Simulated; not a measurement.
**Simulated STM of 1T-SrClBr, 2 layers, AA**

Aim: Tersoff-Hamann images and vacuum spectra of 1T-SrClBr, 2 layers, AA.

Calculated with an electronic-structure code; plane-wave DFT, r2SCAN-D4, built-in PAW, in the first sound run; inputs show where later runs differ.

Most raw output is cut from this account.

## Step 1: Set-up

The cell holds 6 atoms: 2 Br, 2 Sr and 2 Cl. Cell: a = 4.133 Å, b = 4.133 Å, c = 51.590 Å, α = 90.0°, β = 90.0°, γ = 120.0°. Vacuum lies along c.

## Step 2: Relaxing the slab

The starting cell is a guess, so the in-plane lattice and the atoms are relaxed first, with the slab cut off from its images along the normal.

The input, input.yaml:

```yaml
crystal:
  lattice:
    - [4.133165, 0.0, 0.0]
    - [-2.0665825, 3.579425888, 0.0]
    - [0.0, 0.0, 51.5902445204]
  atoms:
    - { symbol: Br, position: [0.6666666667, 0.3333333333, 0.4002694733] }
    - { symbol: Sr, position: [0.0, 0.0, 0.4377849793] }
    - { symbol: Cl, position: [0.3333333333, 0.6666666667, 0.4694709724] }
    - { symbol: Br, position: [0.6666666667, 0.3333333333, 0.5305290276] }
    - { symbol: Sr, position: [0.0, 0.0, 0.5680445337] }
    - { symbol: Cl, position: [0.3333333333, 0.6666666667, 0.5997305267] }
  periodic: [true, true, false]
kpoints:
  mp_grid: { grid: [8, 8, 1] }
hamiltonian:
  xc: r2scan
  dispersion: d4
scf:
  occupations: { method: fermi_dirac, width: 0.05 }
  convergence: { dr2_threshold: 1.0e-09 }
relax:
  f_tol: 0.015
  max_steps: 90
  cell: {}
output:
  write_potential: true
  write_density: true
  volumetric_format: npy
```

Launch:

```bash
$ dft run input.yaml --threads 4 --pin off --max-ram 6144MiB --backend cpu --events-out ev --progress --plain --runs-dir out
```

Elapsed: 2.2 min, on 4 threads of Arm Neoverse V1, shared host; peak memory 2.7 GiB.

Relaxation path:

```
step  energy less that of the first step (eV)  largest force component (eV/Å)  volume (Å³)
   1                                   0.0000                          0.6461       763.24
   2                                  -0.3266                          0.0640       799.98
   3                                  -0.4503                          0.1254       841.31
   4                                  -0.5073                          0.0545       883.37
   5                                  -0.5115                          0.0100       895.82
  6*                                  -0.5150                          0.0101       895.82
```

Relaxation steps marked * repeat the geometry before them on a plane-wave basis chosen anew for their cell, so energy and pressure can jump there.

The run keeps the 6 symmetry operations that it works with, so distortions that break them were not tested.

```
cell as run  before  after  change
      a (Å)   4.133  4.478  +8.3 %
      b (Å)   4.133  4.478  +8.3 %
```

The atoms that moved most (Å, along periodic axes as changes of fractional coordinates times the final cell, across vacuum about the mean position):

```
atom     dx     dy      dz  length
 Br1  0.000  0.000   0.663   0.663
 Cl6  0.000  0.000  -0.646   0.646
 Sr5  0.000  0.000  -0.368   0.368
 Sr2  0.000  0.000   0.337   0.337
 Cl3  0.000  0.000   0.057   0.057
 Br4  0.000  0.000  -0.044   0.044
```

Final coordinates:

```xyz
6
Lattice="4.4778 0.0000 0.0000 -2.2389 3.8779 0.0000 0.0000 0.0000 51.5902" Properties=species:S:1:pos:R:3
Br    2.2389    1.2926   21.3129
Sr    0.0000    0.0000   22.9229
Cl    0.0000    2.5852   24.2774
Br    2.2389    1.2926   27.3265
Sr    0.0000    0.0000   28.9376
Cl    0.0000    2.5852   30.2943
```

This step gave:

| Quantity | Value |
| --- | --- |
| gap on the k-mesh | 5.566 eV |

The lattice constant a goes from 4.133 to 4.478 Å.

## Step 3: Images and spectra

This step: plane-wave DFT, r2SCAN-D4, built-in PAW; Tersoff-Hamann images.

In the Tersoff-Hamann model the current follows the density of the states between the Fermi level and the bias, at the tip's place. That density is a faint tail, so the mesh is dense, empty bands are added and converged tightly, and narrow windows give the spectrum.

The cell differs from the one that the last finished run ended in (c 51.590 → 25.981 Å).

The input, input.yaml:

```yaml
crystal:
  lattice:
    - [4.4777555314, 0.0, 0.0]
    - [-2.2388777657, 3.8778500421, 0.0]
    - [0.0, 0.0, 25.9813976532]
  atoms:
    - { symbol: Br, position: [0.6666666667, 0.3333333333, 0.3271571496] }
    - { symbol: Sr, position: [0.0, 0.0, 0.389125127] }
    - { symbol: Cl, position: [0.3333333333, 0.6666666667, 0.4412598951] }
    - { symbol: Br, position: [0.6666666667, 0.3333333333, 0.558616605] }
    - { symbol: Sr, position: [0.0, 0.0, 0.6206258499] }
    - { symbol: Cl, position: [0.3333333333, 0.6666666667, 0.6728428504] }
kpoints:
  mp_grid: { grid: [18, 18, 1] }
hamiltonian:
  xc: r2scan
  dispersion: d4
scf:
  occupations: { method: fermi_dirac, width: 0.05 }
  convergence: { dr2_threshold: 1.0e-09 }
  n_extra_bands: 13
efield:
  axis: 3
  dipole_correction: true
  ramp_position: 0.97
  ramp_width: 0.06
output:
  band_densities:
    - { e_range: [-1.2, 0] }
    - { e_range: [-2.0, 0] }
    - { e_range: [-2.8, 0] }
    - { e_range: [0, 1.2] }
    - { e_range: [0, 2.0] }
    - { e_range: [0, 2.8] }
    - { e_range: [-3.0, -2.8] }
    - { e_range: [-2.8, -2.6] }
    - { e_range: [-2.6, -2.4] }
    - { e_range: [-2.4, -2.2] }
    - { e_range: [-2.2, -2.0] }
    - { e_range: [-2.0, -1.8] }
    - { e_range: [-1.8, -1.6] }
    - { e_range: [-1.6, -1.4] }
    - { e_range: [-1.4, -1.2] }
    - { e_range: [-1.2, -1.0] }
    - { e_range: [-1.0, -0.8] }
    - { e_range: [-0.8, -0.6] }
    - { e_range: [-0.6, -0.4] }
    - { e_range: [-0.4, -0.2] }
    - { e_range: [-0.2, 0.0] }
    - { e_range: [0.0, 0.2] }
    - { e_range: [0.2, 0.4] }
    - { e_range: [0.4, 0.6] }
    - { e_range: [0.6, 0.8] }
    - { e_range: [0.8, 1.0] }
    - { e_range: [1.0, 1.2] }
    - { e_range: [1.2, 1.4] }
    - { e_range: [1.4, 1.6] }
    - { e_range: [1.6, 1.8] }
    - { e_range: [1.8, 2.0] }
    - { e_range: [2.0, 2.2] }
    - { e_range: [2.2, 2.4] }
    - { e_range: [2.4, 2.6] }
    - { e_range: [2.6, 2.8] }
    - { e_range: [2.8, 3.0] }
  band_residual_tolerance: 0.0001
  dos: { projected: true, e_range: [-5, 4] }
  write_potential: true
  write_density: true
  volumetric_format: npy
```

Wall time 62 s (4 threads); peak memory 1.9 GiB; 4.1 min of CPU time.

This step gave:

```yaml
gap_on_the_k_mesh: 5.564 eV
dipole_along_the_normal: 0.08715 e·Å
decay_constant_at_plus_2p8_v: 0.6475 Å⁻¹
step_between_the_vacuum_levels: -0.9082 eV
ionisation_energy_upper_face: 7.304 eV
electron_affinity_upper_face: 1.740 eV
ionisation_energy_lower_face: 8.212 eV
```

Tip height over the top atom over a1 and a2. Constant current at the density 1.026e-05 e/Å^3, sample bias +2.8 V.

Values in Å, 12 rows by 16 columns, each cell a mean:
```
4.026 4.022 4.016 4.008 3.999 3.991 3.985 3.982 3.983 3.987 3.994 4.002 4.010 4.018 4.024 4.026
4.020 4.014 4.006 3.997 3.988 3.980 3.975 3.974 3.977 3.983 3.992 4.002 4.010 4.018 4.022 4.023
4.010 4.002 3.992 3.982 3.974 3.968 3.965 3.967 3.974 3.982 3.992 4.002 4.010 4.015 4.017 4.016
4.001 3.992 3.983 3.974 3.967 3.963 3.963 3.967 3.975 3.984 3.994 4.002 4.009 4.012 4.012 4.008
3.993 3.984 3.976 3.970 3.965 3.965 3.967 3.973 3.982 3.990 3.998 4.004 4.007 4.008 4.006 4.001
3.990 3.983 3.977 3.973 3.971 3.972 3.976 3.981 3.989 3.995 4.001 4.005 4.006 4.005 4.002 3.997
3.992 3.988 3.985 3.983 3.984 3.985 3.989 3.993 3.998 4.002 4.004 4.006 4.005 4.004 4.001 3.997
3.998 3.996 3.995 3.995 3.996 3.997 3.999 4.001 4.003 4.005 4.006 4.006 4.005 4.004 4.002 4.000
4.008 4.009 4.009 4.009 4.008 4.008 4.007 4.006 4.006 4.006 4.006 4.006 4.006 4.007 4.007 4.008
4.017 4.018 4.018 4.017 4.015 4.012 4.010 4.007 4.005 4.004 4.004 4.005 4.007 4.010 4.013 4.015
4.025 4.025 4.024 4.020 4.016 4.010 4.005 4.002 3.999 3.999 4.000 4.004 4.009 4.014 4.019 4.023
4.028 4.026 4.023 4.017 4.011 4.004 3.998 3.994 3.992 3.993 3.997 4.003 4.010 4.016 4.022 4.026
```
Columns: a1 from 0 to 0.944; rows upwards: a2 from 0 to 0.944.

Density over a1 and a2. Constant height 4 Å over the top atom, sample bias +2.8 V.

Values in units of 1e-5 e/Å³, 12 rows by 16 columns, each cell a mean:
```
1.1 1.1 1.0 1.0 1.0 1.0 1.0 1.0 1.0 1.0 1.0 1.0 1.0 1.1 1.1 1.1
1.1 1.0 1.0 1.0 1.0 1.0 1.0 1.0 1.0 1.0 1.0 1.0 1.0 1.1 1.1 1.1
1.0 1.0 1.0 1.0 1.0 1.0 1.0 1.0 1.0 1.0 1.0 1.0 1.0 1.0 1.1 1.0
1.0 1.0 1.0 1.0 1.0 1.0 1.0 1.0 1.0 1.0 1.0 1.0 1.0 1.0 1.0 1.0
1.0 1.0 1.0 1.0 1.0 1.0 1.0 1.0 1.0 1.0 1.0 1.0 1.0 1.0 1.0 1.0
1.0 1.0 1.0 1.0 1.0 1.0 1.0 1.0 1.0 1.0 1.0 1.0 1.0 1.0 1.0 1.0
1.0 1.0 1.0 1.0 1.0 1.0 1.0 1.0 1.0 1.0 1.0 1.0 1.0 1.0 1.0 1.0
1.0 1.0 1.0 1.0 1.0 1.0 1.0 1.0 1.0 1.0 1.0 1.0 1.0 1.0 1.0 1.0
1.0 1.0 1.0 1.0 1.0 1.0 1.0 1.0 1.0 1.0 1.0 1.0 1.0 1.0 1.0 1.0
1.1 1.1 1.1 1.0 1.0 1.0 1.0 1.0 1.0 1.0 1.0 1.0 1.0 1.0 1.0 1.0
1.1 1.1 1.1 1.1 1.0 1.0 1.0 1.0 1.0 1.0 1.0 1.0 1.0 1.0 1.1 1.1
1.1 1.1 1.1 1.1 1.0 1.0 1.0 1.0 1.0 1.0 1.0 1.0 1.0 1.0 1.1 1.1
```
Columns: a1 from 0 to 0.944; rows upwards: a2 from 0 to 0.944.

Table of local density of states 4 A over the top atom by energy, zero at the Fermi level of the run, which the smearing sets inside the gap; values in e/(Å³ eV):

```
energy (eV)  mean over the cell  over Cl (atom 6)  over Sr (atom 5)
      -2.90              8.5e-8            1.6e-7            5.3e-8
      -2.70                   0                 0                 0
      -2.50                   0                 0                 0
      -2.30                   0                 0                 0
      -2.10                   0                 0                 0
      -1.90                   0                 0                 0
      -1.70                   0                 0                 0
      -1.50                   0                 0                 0
      -1.30                   0                 0                 0
      -1.10                   0                 0                 0
      -0.90                   0                 0                 0
      -0.70                   0                 0                 0
      -0.50                   0                 0                 0
      -0.30                   0                 0                 0
      -0.10                   0                 0                 0
       0.10                   0                 0                 0
       0.30                   0                 0                 0
       0.50                   0                 0                 0
       0.70                   0                 0                 0
       0.90                   0                 0                 0
       1.10                   0                 0                 0
       1.30                   0                 0                 0
       1.50                   0                 0                 0
       1.70                   0                 0                 0
       1.90                   0                 0                 0
       2.10                   0                 0                 0
       2.30                   0                 0                 0
       2.50                   0                 0                 0
       2.70              5.1e-5            4.9e-5            5.3e-5
       2.90              1.0e-4            9.7e-5            1.2e-4
```

States from 0 to 2.8 eV. Table of planar mean of the window's density by height over the top atom:

```
height over the top atom (Å)  planar mean of the window's density (e/Å³)
                        1.50                                      1.7e-4
                        1.75                                      1.4e-4
                        2.00                                      1.1e-4
                        2.25                                      8.5e-5
                        2.50                                      6.5e-5
                        2.75                                      4.9e-5
                        3.00                                      3.6e-5
                        3.25                                      2.7e-5
                        3.50                                      2.0e-5
                        3.75                                      1.4e-5
                        4.00                                      1.0e-5
                        4.25                                      7.4e-6
                        4.50                                      5.3e-6
                        4.75                                      3.8e-6
                        5.00                                      2.7e-6
                        5.25                                      2.0e-6
                        5.50                                      1.4e-6
                        5.75                                      1.0e-6
                        6.00                                      7.2e-7
                        6.25                                      5.2e-7
                        6.50                                      3.7e-7
                        6.75                                      2.7e-7
```

Projected DOS per atom over height of the atomic layer and energy from the Fermi level. Layers: Br Sr Cl Br Sr Cl from below.

Ten even steps from '_' (0.0 states/eV) to '@' (8.4 states/eV), each cell a mean:
```
____________
____________
____________
____________
____________
____________
____________
____________
____________
____________
____________
____________
____________
____________
____________
____________
::__________
@@__....____
::__..@@__..
____++..__..
..__**..__##
____....__**
```
Columns: height of the atomic layer (Å) from 8.5 to 17.5 (not evenly spaced); rows upwards: energy from the Fermi level (eV) from -4.97 to 3.92.

Band density in the ca plane at fractional y = 0.000, with atoms of Sr within 0.2 Å of it.

Values in units of 1e-4 Å⁻³, 7 rows by 16 columns, each cell a mean:
```
0.0 0.0 0.0 0.0 0.0 0.1 0.5 1.2 0.7 1.3 2.8 3.6 5.4 8.8 4.0 4.7
0.0 0.0 0.0 0.0 0.0 0.1 0.4 0.6 0.3 0.5 1.8 2.4 3.5 4.8 1.9 1.9
0.0 0.0 0.0 0.0 0.0 0.1 0.2 0.2 0.4 0.7 0.8 1.3 1.8 1.7 1.9 2.3
0.0 0.0 0.0 0.0 0.0 0.1 0.2 0.1 0.3 0.7 0.5 1.0 1.3 0.9 1.7 2.1
0.0 0.0 0.0 0.0 0.0 0.1 0.3 0.3 0.4 0.7 1.0 1.6 2.2 2.4 2.0 2.2
0.0 0.0 0.0 0.0 0.0 0.1 0.4 0.8 0.4 0.5 2.2 2.8 4.1 6.1 2.2 2.2
0.0 0.0 0.0 0.0 0.0 0.1 0.5 1.3 0.8 1.6 3.0 3.9 5.8 9.5 4.6 5.4
```
Columns run along c (16.0 Å, from fractional 0.05 to 0.67 of the cell), rows up along a (4.5 Å). Atoms in or near the plane, at fractional coordinates: Sr at (0.39, 0.00), Sr at (0.62, 0.00).

Band density in the ca plane at fractional y = 0.000, with atoms of Sr within 0.2 Å of it.

Ten even steps from '0' (0.00 × 1e-2 Å⁻³) to '9' (1.93 × 1e-2 Å⁻³), each cell a mean:
```
00000000000000000014211000000000000000000000
00000000000000000000110000000000000000000000
00000000000001112210000000000000000000000000
00000000000012344442000000000000000000000000
00000000000014677763100111100000000000000000
00000000000025899974100112100000000000000000
00000000000024789973100111100000000000000000
00000000000013456652000011000000000000000000
00000000000001223321000000000000000000000000
00000000000000011100000000000000000000000000
00000000000000000002121000000000000000000000
00000000000000000026111000000000000000000000
```
Columns run along c (16.0 Å, from fractional 0.11 to 0.72 of the cell), rows up along a (4.5 Å). Atoms in or near the plane, at fractional coordinates: Sr at (0.39, 0.00), Sr at (0.62, 0.00).

Band density in the ca plane at fractional y = 0.000, with atoms of Sr within 0.2 Å of it.

Values in units of 1e-4 Å⁻³, 7 rows by 16 columns, each cell a mean:
```
0.0 0.0 0.0 0.0 0.0 0.1 0.5 1.2 0.7 1.3 2.8 3.6 5.4 8.8 4.0 4.7
0.0 0.0 0.0 0.0 0.0 0.1 0.4 0.6 0.3 0.5 1.8 2.4 3.5 4.8 1.9 1.9
0.0 0.0 0.0 0.0 0.0 0.1 0.2 0.2 0.4 0.7 0.8 1.3 1.8 1.7 1.9 2.3
0.0 0.0 0.0 0.0 0.0 0.1 0.2 0.1 0.3 0.7 0.5 1.0 1.3 0.9 1.7 2.1
0.0 0.0 0.0 0.0 0.0 0.1 0.3 0.3 0.4 0.7 1.0 1.6 2.2 2.4 2.0 2.2
0.0 0.0 0.0 0.0 0.0 0.1 0.4 0.8 0.4 0.5 2.2 2.8 4.1 6.1 2.2 2.2
0.0 0.0 0.0 0.0 0.0 0.1 0.5 1.3 0.8 1.6 3.0 3.9 5.8 9.5 4.6 5.4
```
Columns run along c (16.0 Å, from fractional 0.05 to 0.67 of the cell), rows up along a (4.5 Å). Atoms in or near the plane, at fractional coordinates: Sr at (0.39, 0.00), Sr at (0.62, 0.00).

Over the biases and setpoints the corrugation runs from 0.067 to 0.067 Å.

## Step 4: A changed input

A run with a changed input: it repeats the earlier run that gave the images with kpoints.mp_grid.grid from [18, 18, 1] to [4, 4, 1]; its output block differs too.

input.yaml, the sections that differ from step 3:

```yaml
kpoints:
  mp_grid: { grid: [4, 4, 1] }
output:
  band_densities: [{ e_range: [-2.0, 0] }, { e_range: [0, 2.0] }]
  write_potential: true
  write_density: true
  volumetric_format: npy
# crystal, hamiltonian, scf, efield: as in step 3
```

The job ended after 9.3 s (4 threads; peak memory 1.4 GiB; 32 s of CPU time).

```
                          quantity  this run  earlier run  difference
ionisation energy, upper face (eV)     7.328        7.304       0.024
electron affinity, upper face (eV)     1.740        1.740     -4.3e-4
     dipole along the normal (e·Å)   0.08719      0.08715      4.2e-5
            gap on the k-mesh (eV)     5.588        5.564       0.025
```

What moves beyond 0.01 in its unit (for the dipole 0.5 % and 5e-5 e·Å): gap on the k-mesh (+0.0247 eV) and ionisation energy, upper face (+0.0243 eV).

The change shows in the results, which are not taken further.

## Step 5: The same run with other settings: efield.amplitude = 0.02

Another changed input: it repeats the earlier run that gave the images with efield.amplitude to 0.02; its output block differs too.

Changes to input.yaml since step 4:

```diff
@@ -13,3 +13,3 @@
 kpoints:
-  mp_grid: { grid: [4, 4, 1] }
+  mp_grid: { grid: [18, 18, 1] }
 hamiltonian:
@@ -26,2 +26,3 @@
   ramp_width: 0.06
+  amplitude: 0.02
 output:
```

Run time: 58 s. Hardware: 4 threads; peak memory 2 GiB.

This step gave:

```yaml
gap_on_the_k_mesh: 5.605 eV
dipole_along_the_normal: 0.1011 e·Å
```

```
                     quantity  this run  earlier run  difference
dipole along the normal (e·Å)    0.1011      0.08715       0.014
       gap on the k-mesh (eV)     5.605        5.564       0.042
```

The applied field differs between the two, so the dipoles differ in any case.

Besides the dipole, what moves beyond 0.01 in its unit (for the dipole 0.5 % and 5e-5 e·Å): gap on the k-mesh (+0.0416 eV).

## Step 6: Results

| Quantity | Value |
| --- | --- |
| ionisation energy, upper face | 7.30 eV |
| empty states, sample bias +2.8 V, setpoint the mean density at 4 Å | corrugation 0.067 Å, highest over Sr |

The bright spots lie over Sr in the empty states, with corrugations from 0.067 to 0.067 Å. No filled-state image with contrast was obtained: the windows on that side hold too little density or give a flat map. Between 3 and 5 Å the density falls as exp(−2κz) with κ from 0.65 to 0.65 Å⁻¹, so the current drops by a factor of 3.7 to 3.7 per ångström. Biases count from the Fermi level of the run, which lies in the gap, so windows that don't reach a band edge give no image. The Tersoff-Hamann model takes an s-wave tip and leaves out forces between tip and sample. Images nearer than 3 Å are at the edge of what it can describe. Spin-orbit coupling is left out.

[Logs are printed without paths, hosts, clocks, repeated set-up lines and the standing remarks that a program may print on its own settings, such as how far it seeks lower states.]

[Hosts, paths, dates, database ids (printed as entryN), source tags and the programs' standing remarks are cut or masked in the printed files.]
